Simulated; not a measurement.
**(MgS)1(BeTe)2 [001] superlattice, started as zinc blende: phonons and vibrational spectra**

Wanted: vibrations and spectra of (MgS)1(BeTe)2 [001] superlattice, started as zinc blende; the cell is already relaxed.

Program: an electronic-structure code. Level of theory: DFT PBEsol, scalar-relativistic, plane waves, PAW. Results are calculated unless marked as measured.

The structure was built from a prototype and need not be the compound's stable phase.

In doubt: the program warns that the response may not be converged on this k-mesh (step 2), which bears on the force constants and all frequencies.

## Step 1: The structure

The structure is orthorhombic, space group Imm2 (No. 44). The conventional cell has a = 3.907 Å, b = 3.990 Å, c = 17.138 Å, α = 90.00°, β = 90.00°, γ = 90.00°. Nearest to Be lie 2 S at 2.22 Å and 2 Te at 2.43 Å. Be has 4 Te at 2.42 Å nearest. Nearest to Mg lie 2 S at 2.45 Å and 2 Te at 2.73 Å. Nearest to S lie 2 Be at 2.22 Å and 2 Mg at 2.45 Å. Nearest to Te lie 4 Be at 2.42 to 2.43 Å. Nearest to Te lie 2 Be at 2.42 Å and 2 Mg at 2.73 Å. Farther neighbours and most contacts between anions are not listed.

## Step 2: Zone-centre response

The cell comes from relaxations at this level that are not shown. The zone centre is the only wavevector solved here; it holds the modes that light can see, as far as symmetry allows. The response to a homogeneous field gives the Born charges and the dielectric tensor, and its change with displacement the Raman tensors.

input.yaml reads:

```yaml
crystal:
  lattice:
    - [2.8216409476, 2.8216409476, 0.0]
    - [-2.7624287281, 2.7624287281, 0.0]
    - [2.7920348378, 0.0296061098, 8.5688392349]
  atoms:
    - { symbol: Be, position: [0.3389234249, 0.6610765751, 0.3221531503] }
    - { symbol: Be, position: [0.6744030086, 0.3255969914, 0.6511939829] }
    - { symbol: Mg, position: [-0.0163287895, 0.0163287895, 0.032657579] }
    - { symbol: S, position: [0.4005658028, 0.0994341972, 0.1988683944] }
    - { symbol: Te, position: [0.7575370938, 0.7424629062, 0.4849258123] }
    - { symbol: Te, position: [0.0948994594, 0.4051005406, 0.8102010812] }
kpoints:
  mp_grid: { grid: [8, 8, 8] }
hamiltonian:
  xc: pbesol
scf:
  occupations: { method: fixed }
output:
  eigenvalues: true
phonons:
  method: dfpt
  dielectric: true
  rigid_motions: translations
  raman: true
```

Run with:

```console
$ dft run input.yaml --threads 8 --pin off --max-ram 14336MiB --backend cpu --events-out ev --progress --plain --runs-dir out
```

Numbers of over 12 decimals in the logs are rounded to 6 here.

Log:

```text
Warning: crystal.symmetry: narrowed to the stabiliser of the run's FFT grids — unitary ops 4 → 1. A phonons.method: dfpt run fills in the rows of the dynamical matrix that it does not solve by its symmetry operations, which is exact only for operations that map its FFT grids onto themselves: filled in by any other, the frequencies could depend on the order in which like atoms are typed, or, by more than the grids' own error, on where the crystal sits among the grids' points. Excluded: 3 operations. The run can therefore solve more perturbations, solve them on more k-points, or both, and cost more. [rest of the remark cut]
Engine: dft, aarch64-unknown-linux-gnu
Pseudopotentials: kind: paw
Pseudopotential: Be, paw, valence charge 2, recommended cutoff 420 eV (normal), Be.paw
Pseudopotential: Mg, paw, valence charge 10, recommended cutoff 420 eV (normal), Mg.paw
Pseudopotential: S, paw, valence charge 6, recommended cutoff 420 eV (normal), S.paw
Pseudopotential: Te, paw, valence charge 16, recommended cutoff 420 eV (normal), Te.paw
Functional definition: PBEsol
  exchange = pbesol_x
  correlation = pbesol_c
Crystal: 6 atoms, lattice volume = 133.581 Å³
Basis set: ecut = 420 eV, 2589 PW (Γ), exchange–correlation on 54×54×128 points (8 copies of the dense FFT grid, shifted against one another)
Bands: 32, of which v1, the nominal top of the filled ones, is band 26 counted from 1 (25 counted from 0)
Symmetry: 4 space group operations
k-points: 260 of 512 (irreducible under 1 space group operation, time reversal used)
Non-local potential: Be, projectors of the file, l = 0: 2, l = 1: 2, l = 2: 1
Non-local potential: Mg, projectors of the file, l = 0: 3, l = 1: 2, l = 2: 1
Non-local potential: S, projectors of the file, l = 0: 2, l = 1: 2, l = 2: 2
Non-local potential: Te, projectors of the file, l = 0: 2, l = 1: 2, l = 2: 2, l = 3: 2
PAW form: soft (Blöchl's): semilocal exchange-correlation on the pseudo side does not see the compensation charge
PAW frozen core: Be, regenerated for the run's functional, and the local potential with it (the file was generated under x = pbe(κ = 0.804, μ = 0.219515), c = pbe(β = 0.066725))
PAW frozen core: Mg, regenerated for the run's functional, and the local potential with it (the file was generated under x = pbe(κ = 0.804, μ = 0.219515), c = pbe(β = 0.066725))
PAW frozen core: S, regenerated for the run's functional, and the local potential with it (the file was generated under x = pbe(κ = 0.804, μ = 0.219515), c = pbe(β = 0.066725))
PAW frozen core: Te, regenerated for the run's functional, and the local potential with it (the file was generated under x = pbe(κ = 0.804, μ = 0.219515), c = pbe(β = 0.066725))
PAW one-centre angular grid: Be, 110 points (default); XC on 64 Gauss nodes
PAW one-centre angular grid: Mg, 110 points (default); XC on 64 Gauss nodes
PAW one-centre angular grid: S, 110 points (default); XC on 64 Gauss nodes
PAW one-centre angular grid: Te, 590 points (default); XC on 64 Gauss nodes
Initial density: superposition of atomic densities (neutral atoms: chi_scale 0, normalization atom), corrected by the library's trained network
Initial wavefunctions: pseudopotential atomic-orbital guess
Functional: x = pbesol(κ = 0.804, μ = 0.123457), c = pbesol(β = 0.046)
SCF iter   1: F=—  HF=-16784.526348 eV  |F-HF|=—  |Δ(HF+E_count)|=         —  Δρ=3.13e-3  dr2=3.64e-2  ethr=1.77e-3  ⟨swp⟩=5.7  Hψ=33255  notcnv=0  defer=976
preconditioner: auto → Resta (q_TF=auto, 2.331 Å⁻¹)  ε∞=4.0  [insulator: Δε(μ)=1.522 eV  Ē_g=9.108 eV  n_scr=26 (ndim 8)  ℏωp=15.7 eV  f_vac=0.011  ε∞_Penn≈4.0]
SCF iter   2: F=—  HF=-16784.516916 eV  |F-HF|=—  |Δ(HF+E_count)|=   9.43e-3  Δρ=1.29e-3  dr2=4.96e-3  ethr=7.00e-5  ⟨swp⟩=2.8  Hψ=15310  notcnv=0  defer=1040
SCF iter   3: F=—  HF=-16784.515668 eV  |F-HF|=—  |Δ(HF+E_count)|=   1.25e-3  Δρ=4.13e-4  dr2=4.12e-4  ethr=9.54e-6  ⟨swp⟩=3.4  Hψ=14318  notcnv=0  defer=1040
[...]
k-point 259: bands = [... 22 lower, 3.4927, 3.5285, 4.0205, 4.0675, 8.3754, 9.5417, 9.9201, 10.2453, ... 2 higher]
--- Phonons (Γ-DFPT): 18 representative perturbations + reference, on 260 of 512 k-points (Σ response iterations 60) ---
  ASR residual: 7.931e-5 → 0.000e0 eV/Å²; symmetrization residual: 2.337e-6 eV/Å²
  The last average, over the group as it would stand without the narrowing to the FFT grids, took up to 3.315e-6 eV/Å² of the zone centre's force constants
  ASR residual per site (eV/Å²): 5.11e-5 6.35e-5 3.69e-5 7.93e-5 2.08e-5 4.14e-5
  Γ frequencies (cm⁻¹): 0.00 0.00 0.00 66.68 74.49 109.63 131.92 137.56 203.97 237.57 317.84 336.44 336.46 440.38 441.65 461.01 481.63 526.24
  ε∞ (high-frequency dielectric tensor):
        6.473717    -0.002077     0.000000
       -0.002077     6.473717    -0.000000
        0.000000    -0.000000     6.367323
  ε⁰ (static dielectric tensor: ions relaxed, cell fixed):
        9.241157    -0.941963     0.000000
       -0.941963     9.241157    -0.000000
        0.000000    -0.000000     8.427935
  ε⁰ − ε∞ (ionic part):
        2.767439    -0.939887     0.000000
       -0.939887     2.767439    -0.000000
        0.000000    -0.000000     2.060613
  softest optical mode at Γ: 66.68 cm⁻¹; the repairs (sum rule, projections) moved no ω² at Γ by more than (2.29 cm⁻¹)²
  Born effective charges Z* (e; rows j = field, columns β = displacement):
    site 0:
         1.85622   -0.18709    0.00000
        -0.18709    1.85622   -0.00000
         0.00000   -0.00000    1.31363
    site 1:
         1.40365    0.09175    0.00000
         0.09175    1.40365   -0.00000
[...]
site 2:
[...]
site 3:
[...]
site 4:
[...]
-0.09563   -1.30121   -0.00000
         0.00000   -0.00000   -1.23227
    site 5:
        -1.46001   -0.19849    0.00000
        -0.19849   -1.46001   -0.00000
         0.00000   -0.00000   -1.74230
  Z* charge neutrality: 9.795e-3 e pre-enforcement
  solved inside a basis spanned on kpoints, on 10×10×8 k-points transformed towards the longest dipole: ε∞ is read to err by 2.4e-2, Z* by 2.0e-2 e (field_mesh: kpoints solves on kpoints); Z* is corrected for what the basis lacks
  Raman tensors (in the event stream and the table raman_tensors.tsv): an entry may err by 2.9e1 Å², one of the second-order susceptibility by 2.2e1 pm/V (basis, points and sum rule); their sum over the sites missed zero by 2.557e-4 Å² ahead of its enforcement
  optical modes at Γ without the LO–TO term, one row a degenerate level:
      ω (cm⁻¹)  modes    IR ((D/Å)²/amu)  static Raman (Å⁴/amu)  depolarisation
         66.68      1             0.0210                 2.8720           0.750
         74.49      1             0.0563                 3.3318           0.750
        109.63      1             0.0409                 2.0568           0.750
        131.92      1             0.1593                 0.4194           0.750
        137.56      1             0.0068                 1.3324           0.638
        203.97      1             0.1060               119.1293           0.039
        237.57      1             1.7161                 3.6510           0.750
        317.84      1            16.1594                83.4784           0.750
        336.44      1            10.7251                72.0485           0.236
        336.46      1             2.9949                 4.1978           0.750
        440.38      1             0.0262                 8.9231           0.750
        441.65      1             5.4529               149.7067           0.750
        461.01      1            15.7960               215.3779           0.750
        481.63      1             7.2827               556.7834           0.106
[...]
optical modes at Γ + LO–TO along q̂ = [1.0000, 0.0000, 0.0000]:
      ω (cm⁻¹)  modes    IR ((D/Å)²/amu)  static Raman (Å⁴/amu)  depolarisation
[...]
optical modes at Γ + LO–TO along q̂ = [0.0000, 1.0000, 0.0000]:
      ω (cm⁻¹)  modes    IR ((D/Å)²/amu)  static Raman (Å⁴/amu)  depolarisation
[...]
optical modes at Γ + LO–TO along q̂ = [0.0000, 0.0000, 1.0000]:
      ω (cm⁻¹)  modes    IR ((D/Å)²/amu)  static Raman (Å⁴/amu)  depolarisation
[...]
440.38      1             0.0262                 8.9231           0.750
        441.65      1             5.4529               149.7067           0.750
        461.01      1            15.7960               215.3779           0.750
        504.53      1            10.7336               560.0559           0.080
        526.24      1             0.0050               297.9237           0.063
[key lines of the parts left out:]
SCF converged after 10 iterations
Free energy (F): -16784.515654 eV
Fermi energy:    6.805681 eV
```

The job ended after 54 min (8 threads of Arm Neoverse N1, shared host; peak memory 6.9 GiB).

Reading the cycles: dr2 is the Hartree energy of the density residual (eV), the measure of convergence; HF is the Harris–Foulkes estimate of the energy, which meets the free energy F at convergence.

This step gave:

- gap on the k-mesh: 1.424 eV
- volume per atom: 22.26 Å³
- sum-rule residual before enforcement: 7.93e-5 eV/Å²
- miss of the charge sum rule: 0.009795 e
- estimated error of the dielectric tensor: 0.02412
- estimated error of the Born charges: 0.01972 e
- point group: mm2
- highest optical mode at the zone centre (no LO-TO term): 526.2 cm⁻¹
- lowest optical zone-centre mode: 66.68 cm⁻¹
- mean high-frequency dielectric constant: 6.438
- largest Born charge (third of the trace): -2.180 e
- mean static dielectric constant: 8.970
- top of the zone-centre spectrum with the field: 526.2 cm⁻¹

Without the LO-TO term. Patterns of degenerate modes are one choice out of their space. Modes at Γ, with each element's share of the kinetic energy:

```csv
mode,frequency (cm⁻¹),symmetry,Be %,Mg %,S %,Te %
1,0.0,acoustic,5,7,10,77
2,0.0,acoustic,5,7,10,77
3,0.0,acoustic,5,7,10,77
4,66.7,B1,4,8,4,84
5,74.5,B2,5,7,8,79
6,109.6,B2,1,36,31,33
7,131.9,B1,19,0,64,16
8,137.6,A1,1,2,0,97
9,204.0,A1,4,17,61,18
10,237.6,B1,2,83,0,15
11,317.8,B1,77,1,22,0
12,336.4,A1,1,71,24,3
13,336.5,B2,2,49,48,1
14,440.4,B2,94,0,1,5
15,441.6,B1,93,0,0,7
16,461.0,B2,92,0,2,5
17,481.6,A1,92,2,2,3
18,526.2,A1,96,0,3,1
```

Displacements in mode 4 (66.7 cm⁻¹), the largest set to 1:
```
Be1 -0.73  0.73  0.00
Be2 -0.81  0.81  0.00
Mg3  0.97 -0.97  0.00
S4  -0.57  0.57  0.00
Te5 -0.93  0.93  0.00
Te6  1.00 -1.00  0.00
```

Displacements in mode 11 (317.8 cm⁻¹), the largest set to 1:
```
Be1  1.00 -1.00  0.00
Be2 -0.05  0.05  0.00
Mg3  0.07 -0.07  0.00
S4  -0.29  0.29  0.00
Te5  0.00  0.00  0.00
Te6 -0.01  0.01  0.00
```

Optical modes at the zone centre, without and with the macroscopic field of the longitudinal modes; each column is sorted by frequency, so a row need not hold one and the same mode. Modes with and without the field, by row:

```csv
rank among optical modes,no field (cm⁻¹),"q along (1, 0, 0) (cm⁻¹)","q along (0, 0, 1) (cm⁻¹)"
1,66.7,66.8,66.7
2,74.5,74.8,74.5
3,109.6,109.8,109.6
4,131.9,132.4,131.9
5,137.6,137.6,137.6
6,204,204,204.4
7,237.6,240.2,237.6
8,317.8,331.3,317.8
9,336.4,336.4,336.5
10,336.5,350.8,368.6
11,440.4,440.4,440.4
12,441.6,445.3,441.6
13,461,481.6,461
14,481.6,491.5,504.5
15,526.2,526.2,526.2
```

Born charge (rows field, columns displacement) (e), principal values of the symmetric part by kind of site:

```csv
atom,atoms with these values,low,middle,high,mean
Be1,1,1.31,1.67,2.04,1.68
Be2,1,1.14,1.31,1.50,1.32
Mg3,1,1.72,1.74,2.60,2.02
S4,1,-2.63,-2.08,-1.83,-2.18
Te5,1,-1.40,-1.23,-1.21,-1.28
Te6,1,-1.74,-1.66,-1.26,-1.55
```

In full for Te6:

```
-1.46 -0.20  0.00
-0.20 -1.46  0.00
 0.00  0.00 -1.74
```

High-frequency dielectric tensor:

```
6.47 0.00 0.00
0.00 6.47 0.00
0.00 0.00 6.37
```

Static dielectric tensor (ions relaxed, fixed cell):

```
 9.24 -0.94  0.00
-0.94  9.24  0.00
 0.00  0.00  8.43
```

Transverse modes. Lines of the infrared spectrum (strongest = 100):

```csv
position (cm⁻¹),lines merged,relative intensity
67,1,0.1
74,1,0.3
110,1,0.3
132,1,1.0
138,1,0.0
204,1,0.7
238,1,11
318,1,100
336,2,85
440,1,0.2
442,1,34
461,1,98
482,1,45
526,1,0.0
```

Activity x (w_L - w)^4 (n + 1)/w, 532 nm, 300 K; the tensors are static ones, while 532 nm light lies above the computed direct gap, where resonance would change the heights; modes without the macroscopic field alone. Lines of the Raman spectrum (strongest = 100):

```csv
position (cm⁻¹),lines merged,relative intensity
67,1,13
74,1,13
110,1,3.9
132,1,0.6
138,1,1.7
204,1,77
238,1,1.9
318,1,27
336,2,23
440,1,1.8
442,1,30
461,1,41
482,1,100
526,1,46
```

Static second-order susceptibility (pm/V), twice the coefficient d of second-harmonic generation. Second order susceptibility, by row:

```csv
field along,xx,yy,zz,yz,xz,xy
x,0,0,0,-5.5,22.05,0
y,0,0,0,22.05,-5.5,0
z,22.05,22.05,-5.99,0,0,-5.5
```

Before it was imposed, the acoustic sum rule was missed by 7.9e-5 eV/Å² and the charge sum rule by 0.0098 e. Small misses are needed for a sound result but don't prove that mesh and cutoff are converged. The lowest optical mode is real, 66.7 cm⁻¹.

The log warns of the k mesh: “the force constants stand on the 8×8×8 k-mesh, whose period is 12.09 times the interband length at k = (0.0000, 0.0000, 0.0000), direct gap 1.424 eV, under 14: take them and everything formed from them as unconverged”.

## Step 3: Isotope substitution, element Mg, natural mass 24.305 amu

An isotope changes the mass and not the force constants, so no new electronic calculation is needed; the shifts show which modes move this element.

The same force constants with the mass of Mg changed from 24.305 to 25.983 u (phonopy, no LO-TO term). Both lists are sorted by frequency; levels can cross, so a row need not hold one and the same mode. Modes under 3 cm⁻¹ are left out. Isotope shifts, by row:

```csv
q,rank,natural mass (cm⁻¹),changed mass (cm⁻¹)
0 0 0,4,66.68,66.49
0 0 0,5,74.49,74.3
0 0 0,6,109.6,108.3
0 0 0,7,131.9,131.9
0 0 0,8,137.6,137.5
0 0 0,9,204,202.8
0 0 0,10,237.6,231.1
0 0 0,11,317.8,317.7
0 0 0,12,336.4,328.7
0 0 0,13,336.5,331.1
0 0 0,14,440.4,440.4
0 0 0,15,441.6,441.6
0 0 0,16,461,460.9
0 0 0,17,481.6,481.3
0 0 0,18,526.2,526.2
```

A mode of this element alone would shift by -3.28 %. The highest zone-centre frequency without the field goes from 526.2 to 526.2 cm⁻¹ (-0.0 %). The product of the frequency ratios over all optical modes at Γ is 0.912; the product rule, (m/m′)^(3k/2) (M′/M)^(3/2) with k = 1 such atoms and M the mass of the cell, gives 0.912.

## Step 4: Another isotope, element S, natural mass 32.06 amu

The same for S, from 32.06 to 33.97 u.

A mode of this element alone would shift by -2.85 %. The highest zone-centre frequency without the field goes from 526.2 to 525.9 cm⁻¹ (-0.1 %). The product of the frequency ratios over all optical modes at Γ is 0.925; the product rule, (m/m′)^(3k/2) (M′/M)^(3/2) with k = 1 such atoms and M the mass of the cell, gives 0.925.

## Step 5: Another isotope, element Te, natural mass 127.6 amu

The same for Te, from 127.60 to 129.91 u.

A mode of this element alone would shift by -0.89 %. The highest zone-centre frequency without the field goes from 526.2 to 526.2 cm⁻¹ (-0.0 %). The product of the frequency ratios over all optical modes at Γ is 0.968; the product rule, (m/m′)^(3k/2) (M′/M)^(3/2) with k = 2 such atoms and M the mass of the cell, gives 0.968.

## Step 6: What came out

```json
{"space group (within 0.01 Å)": "Imm2", "volume per atom": "22.3 Å³", "gap on the k-mesh": "1.42 eV", "highest optical mode at the zone centre (no LO-TO term)": "526 cm⁻¹", "top of the zone-centre spectrum with the field": "526 cm⁻¹", "lowest optical zone-centre mode": "66.7 cm⁻¹", "mean high-frequency dielectric constant": "6.44", "mean static dielectric constant": "8.97", "largest Born charge (third of the trace)": "-2.18 e", "imaginary modes at Γ (the only wavevector solved)": "none"}
```

In words: The structure is stable against zone-centre distortions, since no mode there is imaginary; other wavevectors were not solved, so zone-boundary instabilities are untested. Without the field, the optical modes at Γ span 67 to 526 cm⁻¹. No dispersion was computed. The highest mode in this list at Γ, 526.2 cm⁻¹, is mostly motion of Be (96 % of the kinetic energy). The macroscopic field leaves the top of the zone-centre spectrum where it is. Lattice motion raises the mean dielectric constant from 6.438 to 8.970. The strongest infrared line is at 318 cm⁻¹. Averaged over orientations, the strongest Raman line at 532 nm and 300 K is at 482 cm⁻¹. The tensors are the static, non-resonant ones, while 532 nm light (2.33 eV) lies above the computed gap. With the field response the log warns that the k mesh is coarse for the force constants too, so the frequencies may not be converged. Spin-orbit coupling is left out, which can matter for the heavy elements here. The starting cell was built on a prototype and not taken from a measurement, so the phase need not exist. These are harmonic frequencies at zero temperature: anharmonic shifts, linewidths and thermal expansion are left out.

[Logs are printed without paths, hosts, clocks, repeated set-up lines and the standing remarks that a program may print on its own settings, such as how far it seeks lower states.]

[Hosts, paths, dates, database ids (printed as entryN), source tags and the programs' standing remarks are cut or masked in the printed files.]
